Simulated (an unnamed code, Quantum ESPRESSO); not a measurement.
# Complex bands of MgSe, rock salt type, lattice constant set to 5.182 Å, part 3 of 3

Aim: how fast states decay in the gap of MgSe, rock salt type, lattice constant set to 5.182 Å.

Quantum ESPRESSO 7.5; plane-wave DFT, PBEsol, GBRV ultrasoft pseudopotentials; cross-check by the unnamed code with PAW datasets.

So far. Step 2 (SCF with pw.x): The run needed 8 iterations to bring the estimated error under 1e-09 Ry.

The structure was built from a prototype and need not be the compound's stable phase.

### Step 4. Complex bands with pwcond.x, with ewind = 6.0 and epsproj = 1e-07

Level of this step: complex band structure by pwcond; plane-wave DFT, PBEsol, GBRV ultrasoft pseudopotentials (Quantum ESPRESSO).

A sensitivity test on the input.

File cbs.w.in:

```
&inputcond
  outdir = './out'
  prefixl = 'scf'
  band_file = 'cbs.w'
  ikind = 0
  ewind = 6.0
  epsproj = 1e-07
  nz1 = 7
  energy0 = 6.9
  denergy = -0.23
/
4
  0.00000000 0.00000000 1.00000000
  0.50000000 0.00000000 1.00000000
  0.50000000 0.50000000 1.00000000
  0.25000000 0.00000000 1.00000000
40
```

On the command line:

```
$ OMP_NUM_THREADS=1 mpirun -n 2 pwcond.x -in cbs.w.in > cbs.w.out
```

Numbers of over 12 decimals in the logs are rounded to 6 here.

What it wrote:

```text
[banner, memory and clock lines left out]
Program PWCOND v.7.5 starts
[citation notice left out]

[...]
./out/scf.save/

     IMPORTANT: XC functional enforced from input :
     Exchange-correlation= PBESOL
                           (   1   4  10   8   0   0   0)
     Any further DFT definition will be discarded
     Please, verify this is what you really want

     Reading collected, re-writing distributed wavefunctions

===== INPUT FILE containing the left lead =====

     GEOMETRY:

     lattice parameter (alat)  =       6.9244  a.u.
     the volume                =     469.5251 (a.u.)^3
     the cross section         =      47.9471 (a.u.)^2
     l of the unit cell        =       1.4142 (alat)
     number of atoms/cell      =            4
     number of atomic types    =            2

     crystal axes: (cart. coord. in units of alat)
               a(1) = (  1.0000  0.0000  0.0000 )
               a(2) = (  0.0000  1.0000  0.0000 )
               a(3) = (  0.0000  0.0000  1.4142 )

   Cartesian axes

     site n.     atom                  positions (alat units)
          1        Mg     tau(  1)=(  0.0000  0.0000  1.4142  )
          2        Se     tau(  2)=(  0.5000  0.5000  1.4142  )
          3        Mg     tau(  3)=(  0.5000  0.5000  0.7071  )
          4        Se     tau(  4)=(  0.0000  0.0000  0.7071  )

     nr1s                      =           27
     nr2s                      =           27
     nr3s                      =           40
     nr1sx                     =           27
     nr2sx                     =           27
     nr3sx                     =           40
     nr1                       =           32
     nr2                       =           32
     nr3                       =           45
     nr1x                      =           32
     nr2x                      =           32
     nr3x                      =           45

 _______________________________
  Radii of nonlocal spheres:

     type       ibeta     ang. mom.          radius (alat units)
       Mg         1         0                    0.2187
       Mg         2         0                    0.2187
       Mg         3         0                    0.2187
       Mg         4         1                    0.2187
       Mg         5         1                    0.2187
       Mg         6         2                    0.2187
       Mg         7         2                    0.2187
       Se         1         0                    0.2611
       Se         2         0                    0.2611
       Se         3         1                    0.2611
       Se         4         1                    0.2611
       Se         5         2                    0.2611
       Se         6         2                    0.2611
----- General information -----

----- Complex band structure calculation -----

     nrx                       =           27
     nry                       =           27
     nz1                       =            7

     energy0               =         6.9E+00
     denergy               =        -2.3E-01
     nenergy               =         40
     ecut2d                =         4.0E+01
     ewind                 =         6.0E+00
     epsproj               =         1.0E-07

     number of k_|| points=    4
                       cryst. coord.
        k(    1) = (   0.0000000   0.0000000), wk =   0.2500000
        k(    2) = (   0.5000000   0.0000000), wk =   0.2500000
        k(    3) = (   0.5000000   0.5000000), wk =   0.2500000
        k(    4) = (   0.2500000   0.0000000), wk =   0.2500000
----- Information about left lead -----

     nocros                   =           37
     noins                    =           37
     norb                     =          111
     norbf                    =          111
     nrz                      =           40

      iorb      type   ibeta   ang. mom.   m       position (alat)
        1        1       1        0        1   taunew(   1)=(  0.0000  0.0000  0.0000)
        2        1       2        0        1   taunew(   2)=(  0.0000  0.0000  0.0000)
[...]
111        2       6        2        5   taunew( 111)=(  0.5000  0.5000  1.4142)
 ngper, shell number =          145          23
 ngper, n2d =          145         139
---  E-Ef =    6.9000000  k =    0.0000000   0.0000000
---  ie =          1  ik =          1
 Nchannels of the left tip =            1
 Right moving states:
   k1(2pi/a)   k2(2pi/a)   E-Ef (eV)
  -0.1184860  -0.0000000   6.9000000
 Left moving states:
   k1(2pi/a)   k2(2pi/a)   E-Ef (eV)
   0.1184860  -0.0000000   6.9000000

---  E-Ef =    6.6700000  k =    0.0000000   0.0000000
---  ie =          2  ik =          1
 Nchannels of the left tip =            1
 Right moving states:
   k1(2pi/a)   k2(2pi/a)   E-Ef (eV)
  -0.1597746  -0.0000000   6.6700000
 Left moving states:
   k1(2pi/a)   k2(2pi/a)   E-Ef (eV)
   0.1597746  -0.0000000   6.6700000
[... further energies and points left out ...]
---  E-Ef =   -1.8400000  k =    0.2500000   0.0000000
---  ie =         39  ik =          4
 Nchannels of the left tip =            1
 Right moving states:
   k1(2pi/a)   k2(2pi/a)   E-Ef (eV)
   0.4072263   0.0000000  -1.8400000
 Left moving states:
   k1(2pi/a)   k2(2pi/a)   E-Ef (eV)
  -0.4072263   0.0000000  -1.8400000

---  E-Ef =   -2.0700000  k =    0.2500000   0.0000000
---  ie =         40  ik =          4
 Nchannels of the left tip =            1
 Right moving states:
   k1(2pi/a)   k2(2pi/a)   E-Ef (eV)
   0.3727781   0.0000000  -2.0700000
 Left moving states:
   k1(2pi/a)   k2(2pi/a)   E-Ef (eV)
  -0.3727781   0.0000000  -2.0700000

[...]
```

Beside the run it was changed from:

```tsv
quantity	this run	unchanged run	difference
peak of the smallest κ at the zone centre (Å⁻¹)	0.204	0.204	0
peak of the smallest κ at (1/2, 0) (Å⁻¹)	0.276	0.276	0
```

The physical values in this table stay within 0.05 %.

### Step 5. Cross-check with the unnamed code

A second code with its own PAW datasets, on the same atoms.

Level of this step: plane-wave DFT, PBEsol, unnamed-code PAW (unnamed code).

File input.yaml:

```yaml
crystal:
  lattice:
    - [3.6642273401, 0.0, 0.0]
    - [0.0, 3.6642273401, 0.0]
    - [0.0, 0.0, 5.182]
  atoms:
    - { symbol: Mg, position: [0.0, 0.0, 0.0] }
    - { symbol: Se, position: [0.5, 0.5, 0.0] }
    - { symbol: Mg, position: [0.5, 0.5, 0.5] }
    - { symbol: Se, position: [0.0, 0.0, 0.5] }
kpoints:
  mp_grid: { grid: [6, 6, 6] }
hamiltonian:
  xc: pbesol
scf:
  occupations: { method: fixed }
  convergence: { dr2_threshold: 1.0e-09 }
output:
  transmission:
    leads: [[0, 0]]
    kpoints: [[0, 0], [0.5, 0], [0.5, 0.5], [0.25, 0]]
    e_range: [-2.07, 6.9]
    de: 0.23
```

On the command line:

```
$ dft run input.yaml --threads 2 --pin off --max-ram 4096MiB --backend cpu --events-out ev --progress --plain --runs-dir out
```

What it wrote:

```text
Engine: dft, x86_64-unknown-linux-gnu
Pseudopotentials: kind: paw
Pseudopotential: Mg, paw, valence charge 10, recommended cutoff 420 eV (normal), Mg.paw
Pseudopotential: Se, paw, valence charge 16, recommended cutoff 420 eV (normal), Se.paw
Functional definition: PBEsol
  exchange = pbesol_x
  correlation = pbesol_c
Crystal: 4 atoms, lattice volume = 69.576 Å³
Basis set: ecut = 420 eV, 1337 PW (Γ)
Bands: 32, of which v1, the nominal top of the filled ones, is band 26 counted from 1 (25 counted from 0)
Symmetry: 32 space group operations
Space group: Fm-3m (ITA 225), of the structure as read, at distance tolerance 4.1e-5 Å
k-points: 40 of 216
Non-local potential: Mg, projectors of the file, l = 0: 3, l = 1: 2, l = 2: 1
Non-local potential: Se, projectors of the file, l = 0: 2, l = 1: 2, l = 2: 3, l = 3: 1
PAW form: soft (Blöchl's): semilocal exchange-correlation on the pseudo side does not see the compensation charge
PAW frozen core: Mg, regenerated for the run's functional, and the local potential with it (the file was generated under x = pbe(κ = 0.804, μ = 0.219515), c = pbe(β = 0.066725))
PAW frozen core: Se, regenerated for the run's functional, and the local potential with it (the file was generated under x = pbe(κ = 0.804, μ = 0.219515), c = pbe(β = 0.066725))
PAW one-centre angular grid: Mg, 110 points (default); XC on 64 Gauss nodes
PAW one-centre angular grid: Se, 590 points (default); XC on 64 Gauss nodes
Initial density: superposition of atomic densities (neutral atoms: chi_scale 0, normalization atom), corrected by the library's trained network
Initial wavefunctions: pseudopotential atomic-orbital guess
Functional: x = pbesol(κ = 0.804, μ = 0.123457), c = pbesol(β = 0.046)
SCF iter   1: F=—  HF=-14677.151844 eV  |F-HF|=—  |Δ(HF+E_count)|=         —  Δρ=2.90e-3  dr2=5.33e-3  ethr=1.77e-3  ⟨swp⟩=4.8  Hψ=4419  notcnv=0  defer=143
preconditioner: auto → Resta (q_TF=auto, 2.599 Å⁻¹)  ε∞=3.5  [insulator: Δε(μ)=1.981 eV  Ē_g=11.260 eV  n_scr=20 (ndim 8)  ℏωp=17.8 eV  f_vac=0.000  ε∞_Penn≈3.5]
SCF iter   2: F=—  HF=-14677.148629 eV  |F-HF|=—  |Δ(HF+E_count)|=   3.21e-3  Δρ=1.64e-3  dr2=1.67e-3  ethr=1.02e-5  ⟨swp⟩=2.9  Hψ=2524  notcnv=0  defer=160
SCF iter   3: F=—  HF=-14677.148426 eV  |F-HF|=—  |Δ(HF+E_count)|=   2.03e-4  Δρ=3.76e-4  dr2=6.42e-5  ethr=3.21e-6  ⟨swp⟩=2.0  Hψ=2326  notcnv=0  defer=159
SCF iter   4: F=—  HF=-14677.148439 eV  |F-HF|=—  |Δ(HF+E_count)|=   1.29e-5  Δρ=1.07e-4  dr2=4.49e-6  ethr=1.23e-7  ⟨swp⟩=2.0  Hψ=2216  notcnv=0  defer=118
SCF iter   5: F=—  HF=-14677.148437 eV  |F-HF|=—  |Δ(HF+E_count)|=   1.52e-6  Δρ=2.11e-5  dr2=2.01e-7  ethr=8.64e-9  ⟨swp⟩=2.0  Hψ=2238  notcnv=0  defer=74
SCF iter   6: F=—  HF=-14677.148438 eV  |F-HF|=—  |Δ(HF+E_count)|=   1.94e-7  Δρ=3.97e-6  dr2=9.93e-9  ethr=3.87e-10  ⟨swp⟩=2.0  Hψ=2166  notcnv=0  defer=74
SCF iter   7: F=—  HF=-14677.148438 eV  |F-HF|=—  |Δ(HF+E_count)|=   1.27e-9  Δρ=2.02e-6  dr2=2.41e-9  ethr=1.92e-12  ⟨swp⟩=8.3  Hψ=5351  notcnv=0
SCF iter   8: F=-14677.148438 eV  HF=-14677.148438 eV  |F-HF|=5.15e-10  |Δ(HF+E_count)|=   3.18e-9  Δρ=5.74e-7  dr2=2.02e-10  ethr=1.92e-12  ⟨swp⟩=3.0  Hψ=2982  notcnv=0
SCF 1 converged in 8 iterations: F = -14677.148438 eV  dr2 = 2.02e-10
  greatest PAW one-centre occupation: 1.000 electrons in one spin orbital (limit 2), on the Mg atom at site 2 (counted from 0), in its partial waves of l = 0
transmission: 9 of 36 steps passed
transmission: 18 of 36 steps passed
transmission: 27 of 36 steps passed
transmission: 36 of 36 steps passed
SCF converged after 8 iterations
Free energy (F): -14677.148438 eV
Harris-Foulkes:  -14677.148438 eV  (|F-HF|=5.15e-10)
Internal energy: -14677.148438 eV  (E = F + TS)
E sigma→0 (E₀):  -14677.148438 eV
Fermi energy:    9.811727 eV
--- Per-component energies (eV) ---
  E_band       = -1301.167323
  E_kinetic    = 402.290952
  E_local      = -7213.411891  (includes V_loc(G=0)·N_el)
  E_nonlocal   = -996.545667
  E_hartree    = 3199.436399
  E_xc         = -271.300505
  E_vxc        = -280.200403  (∫ρ·V_xc dr)
  E_paw        = -4295.192363  (= ΣΔE_a)
  E_vpaw       = 387.826607  (= ΣTr[D̂ρ^β])
  E_aug_tail   = -0.001171  (compensation charges beyond the density's cutoff)
  E_ewald      = -5504.558817
  E_core_change = 2.134625  (= ΣΔE_core)
  E_smearing   = -0.000000  (= −TS)
  E_closure    = -0.000000  (closes the sum)
  Σ components = -14677.148438   (vs F -14677.148438, Δ=0.00e0)
--- Band table (eV; the first three rows and the last of 40) ---
  k-point 0: bands = [... 22 lower, 7.6057, 9.8113, 9.8117, 9.8117, 11.8164, 13.1622, 13.4328, 17.0724, ... 2 higher]
  k-point 1: bands = [... 22 lower, 7.7110, 9.1416, 9.5893, 9.5893, 12.1174, 13.3072, 14.1850, 16.4575, ... 2 higher]
  k-point 2: bands = [... 22 lower, 8.0180, 8.0180, 9.0700, 9.0700, 12.9866, 13.7391, 15.2625, 15.3952, ... 2 higher]
  k-point 39: bands = [... 22 lower, 5.7151, 5.7151, 6.7406, 6.7406, 14.9248, 14.9248, 17.2974, 17.2974, ... 2 higher]
--- Transmission ---
  basis      : 121 plane waves across, 9 finite elements along
  points     : 4, as listed
  energies   : 40 from -2.070000 to 6.900000 eV about the Fermi level, 0.230000 eV apart; the leads are filled to 1.002356 eV, and channels, transmission and decay are at 0.920000 eV
  crystal 0  : Mg2Se2, at the sites [0, 0], period 5.1820 Å: whole cells are its period
    offset         : up to 0.0000 Å between an atom of the period and one for which it stands
    channels       : 0.000000e0 a spin
    conductance    : none, the energies end too early or step too widely for 300 K: set another output.transmission.e_range or a lower de, or, where they end at an eighth of basis.ecutwfc, a higher one
    slowest decay  : 0.1806 /Å at (0.0000, 0.0000)
```

It took 39 s on 2 threads; peak memory 0.4 GiB.

Read from the output:

```
free energy                                      : -14677.1484 eV
gap by band count                                : 2.005 eV
symmetry operations                              : 32
slowest decay at the grid energy nearest mid-gap : 0.1806 Å⁻¹
peak of the smallest κ at the zone centre        : 0.2035 Å⁻¹
peak of the smallest κ at (1/2, 0)               : 0.2765 Å⁻¹
peak of the smallest κ at (1/4, 0)               : 0.2993 Å⁻¹
valence top, on the run's zero                   : 9.812 eV
```

K across = (0, 0) in the cell's reciprocal vectors; values within 0.0025 1/Å of each other count once, columns are sorted by size at each energy, a dash where no further value was kept. The Im kz of the slowest decaying states by energy, zero at the highest filled level of the SCF mesh:

```tsv
energy (eV)	decay 1 (Å⁻¹)	decay 2 (Å⁻¹)	decay 3 (Å⁻¹)
-2.07	0.708	1.22	-
-1.84	0.689	1.19	-
-1.61	0.669	1.17	-
-1.38	0.649	1.14	-
-1.15	0.627	1.11	-
-0.92	0.605	1.08	-
-0.69	0.582	1.05	-
-0.46	0.558	1.02	-
-0.23	0.533	0.993	-
0.00	0.00255	0.00514	0.506
0.46	0.140	0.261	0.447
0.69	0.164	0.309	0.413
0.92	0.181	0.344	0.376
1.15	0.192	0.335	0.372
1.38	0.200	0.287	0.394
1.61	0.204	0.229	0.412
1.84	0.148	0.204	0.425
2.07	0.201	0.436	0.597
2.30	0.195	0.444	0.541
2.53	0.185	0.450	0.479
2.76	0.172	0.406	0.453
2.99	0.153	0.318	0.455
3.22	0.126	0.191	0.455
3.45	0.0851	0.453	1.40
3.68	0.449	1.38	-
3.91	0.444	1.35	1.49
4.14	0.438	1.33	1.48
4.37	0.429	1.30	1.46
4.83	0.408	1.25	1.42
5.06	0.395	1.23	1.39
5.29	0.379	1.20	1.37
5.52	0.0367	0.362	1.17
5.75	0.0735	0.342	1.15
5.98	0.0901	0.320	1.12
6.21	0.0977	0.294	1.09
6.44	0.0990	0.263	1.06
6.67	0.0943	0.226	1.03
6.90	0.0830	0.179	0.994
```

K across = (0, 0) in the cell's reciprocal vectors. Re kz of states that move upwards against energy, zero at the highest filled level of the SCF mesh:

```tsv
energy (eV)	channel 1 (Å⁻¹)	channel 2 (Å⁻¹)	channel 3 (Å⁻¹)
-2.07	-0.429	0.230	0.230
-1.84	-0.393	0.380	0.380
-1.61	-0.357	0.489	0.489
-1.38	-0.320	0.582	0.582
-1.15	-0.546	-0.546	-0.283
-0.92	-0.466	-0.466	-0.245
-0.69	-0.386	-0.386	-0.206
-0.46	-0.303	-0.303	-0.162
-0.23	-0.206	-0.206	-0.111
0.00	-	-	-
0.46	-	-	-
0.69	-	-	-
0.92	-	-	-
1.15	-	-	-
1.38	-	-	-
1.61	-	-	-
1.84	-	-	-
2.07	0.0940	-	-
2.30	0.200	-	-
2.53	0.268	-	-
2.76	0.322	-	-
2.99	0.370	-	-
3.22	0.412	-	-
3.45	0.168	0.452	-
3.68	0.0518	0.305	0.488
3.91	0.118	0.398	0.523
4.14	0.163	0.474	0.557
4.37	0.202	0.539	0.590
4.83	-0.561	-0.557	0.273
5.06	-0.522	-0.510	0.310
5.29	-0.481	-0.462	0.352
5.52	-0.416	-	-
5.75	-0.372	-	-
5.98	-0.329	-	-
6.21	-0.286	-	-
6.44	-0.242	-	-
6.67	-0.197	-	-
6.90	-0.148	-	-
```

K across = (1/2, 0) in the cell's reciprocal vectors; values within 0.0025 1/Å of each other count once, columns are sorted by size at each energy, a dash where no further value was kept. The Im kz of the slowest decaying states by energy, zero at the highest filled level of the SCF mesh:

```tsv
energy (eV)	decay 1 (Å⁻¹)	decay 2 (Å⁻¹)	decay 3 (Å⁻¹)
-2.07	0.958	1.23	-
-1.61	0.831	1.19	-
-1.15	0.621	1.14	-
-0.69	0.0829	0.403	1.10
-0.46	0.145	0.579	1.07
0.00	0.210	0.695	1.02
0.46	0.247	0.736	0.973
0.92	0.267	0.750	0.920
1.38	0.276	0.748	0.866
1.84	0.274	0.735	0.809
2.30	0.262	0.714	0.748
2.53	0.251	0.701	0.716
2.99	0.218	0.648	0.670
3.45	0.162	0.573	0.632
3.91	0.486	0.587	-
4.37	0.374	0.534	-
4.83	0.169	0.470	-
5.29	0.133	0.391	-
5.52	0.126	0.342	-
5.98	0.204	-	-
6.44	0.140	1.50	-
6.90	0.206	1.45	-
```

K across = (1/2, 1/2) in the cell's reciprocal vectors; values within 0.0025 1/Å of each other count once, columns are sorted by size at each energy, a dash where no further value was kept. Table of Im kz of the slowest decaying states by energy, zero at the highest filled level of the SCF mesh:

```tsv
energy (eV)	decay 1 (Å⁻¹)	decay 2 (Å⁻¹)
-2.07	0.114	0.127
-1.61	0.221	0.233
-1.15	0.272	-
-0.69	0.289	0.301
-0.46	0.291	0.310
0.00	0.285	0.319
0.46	0.267	0.319
0.92	0.236	0.311
1.38	0.187	0.294
1.84	0.0999	0.269
2.30	0.233	-
2.53	0.209	-
2.99	0.143	-
3.45	-	-
3.91	-	-
4.37	-	-
4.83	-	-
5.29	0.0601	-
5.52	0.0855	-
5.98	0.107	-
6.44	0.109	-
6.90	0.0938	-
```

K across = (1/4, 0) in the cell's reciprocal vectors; values within 0.0025 1/Å of each other count once, columns are sorted by size at each energy, a dash where no further value was kept. The Im kz of the slowest decaying states by energy, zero at the highest filled level of the SCF mesh:

```tsv
energy (eV)	decay 1 (Å⁻¹)	decay 2 (Å⁻¹)	decay 3 (Å⁻¹)
-2.07	0.113	0.341	0.980
-1.84	0.124	0.129	0.955
-1.61	0.131	0.930	1.50
-1.38	0.119	0.904	1.47
-1.15	0.0842	0.879	1.45
-0.92	0.852	1.42	1.48
-0.69	0.826	1.40	1.46
-0.46	0.798	1.37	1.44
-0.23	0.128	0.771	1.34
0.00	0.180	0.190	0.742
0.46	0.239	0.372	0.683
0.69	0.259	0.425	0.652
0.92	0.273	0.468	0.619
1.15	0.284	0.504	0.586
1.38	0.292	0.535	0.550
1.61	0.297	0.512	0.562
1.84	0.299	0.472	0.586
2.07	0.299	0.427	0.610
2.30	0.296	0.378	0.633
2.53	0.291	0.321	0.659
2.76	0.251	0.284	0.694
2.99	0.151	0.273	0.768
3.22	0.259	0.753	1.01
3.45	0.242	0.737	0.971
3.68	0.220	0.719	0.936
3.91	0.191	0.700	0.899
4.14	0.150	0.679	0.861
4.37	0.0814	0.657	0.820
4.83	0.0581	0.608	0.731
5.06	0.100	0.581	0.681
5.29	0.113	0.552	0.627
5.52	0.0589	0.112	0.520
5.75	0.0817	0.0966	0.486
5.98	0.0558	0.0872	0.408
6.21	0.0810	0.283	0.406
6.44	0.0610	0.358	0.664
6.67	0.148	0.301	0.624
6.90	0.183	0.228	0.580
```

### Step 6. Worked from the printed numbers

T falls as exp(−2κd). With κ = 0.185 1/Å, 10 Å of barrier pass exp(−2 × 0.185 × 10) = 0.025 of that channel, interfaces aside.

### Step 7. Results

| Property | Result |
| --- | --- |
| gap on the SCF mesh | 1.99 eV |
| smallest κ at mid-gap among the four k points, at the zone centre | 0.185 Å⁻¹ |
| peak of the smallest κ in the stop band at the zone centre | 0.204 Å⁻¹ |
| peak of the smallest κ in the stop band at (1/2, 0) | 0.276 Å⁻¹ |
| peak of the smallest κ in the stop band at (1/4, 0) | 0.299 Å⁻¹ |
| energy of the peak at the zone centre, over the highest filled level | 1.61 eV |
| peak at the zone centre by the unnamed code | 0.204 Å⁻¹ |

In words: With a gap of 1.99 eV on the mesh, the smallest κ at mid-gap among the four k points, at the zone centre is 0.185 Å⁻¹ (PBEsol, GBRV ultrasoft). For a barrier with the Fermi level at mid-gap the slowest state found, at the zone centre, loses a factor of ten in probability every 6.2 Å or so. Stop bands away from the zone centre are mostly wider than the gap, so their peaks can lie above the conduction bottom. At the zone centre pwcond's peak is 0.204 and the unnamed code's 0.204 1/Å, 0 % apart. The cell is the a/√2 one, turned by 45°, with two primitive cells, so X along [001] folds onto kz = 0. A semilocal gap is too small, often by a third to a half and by more in narrow-gap crystals, so real barriers decay faster. Spin-orbit coupling is left out; depending on the atoms that carry the levels of interest, it can split and shift them by tens to hundreds of meV.

[Logs are printed without paths, hosts, clocks, repeated set-up lines and the standing remarks that a program may print on its own settings, such as how far it seeks lower states.]

[Hosts, paths, dates, database ids (printed as entryN), source tags and the programs' standing remarks are cut or masked in the printed files.]

[Maps of the electrostatic potential energy from the unnamed code leave out the sawtooth potential of an applied field or a dipole correction, so their vacuum need not be flat; planar profiles and work functions include it.]
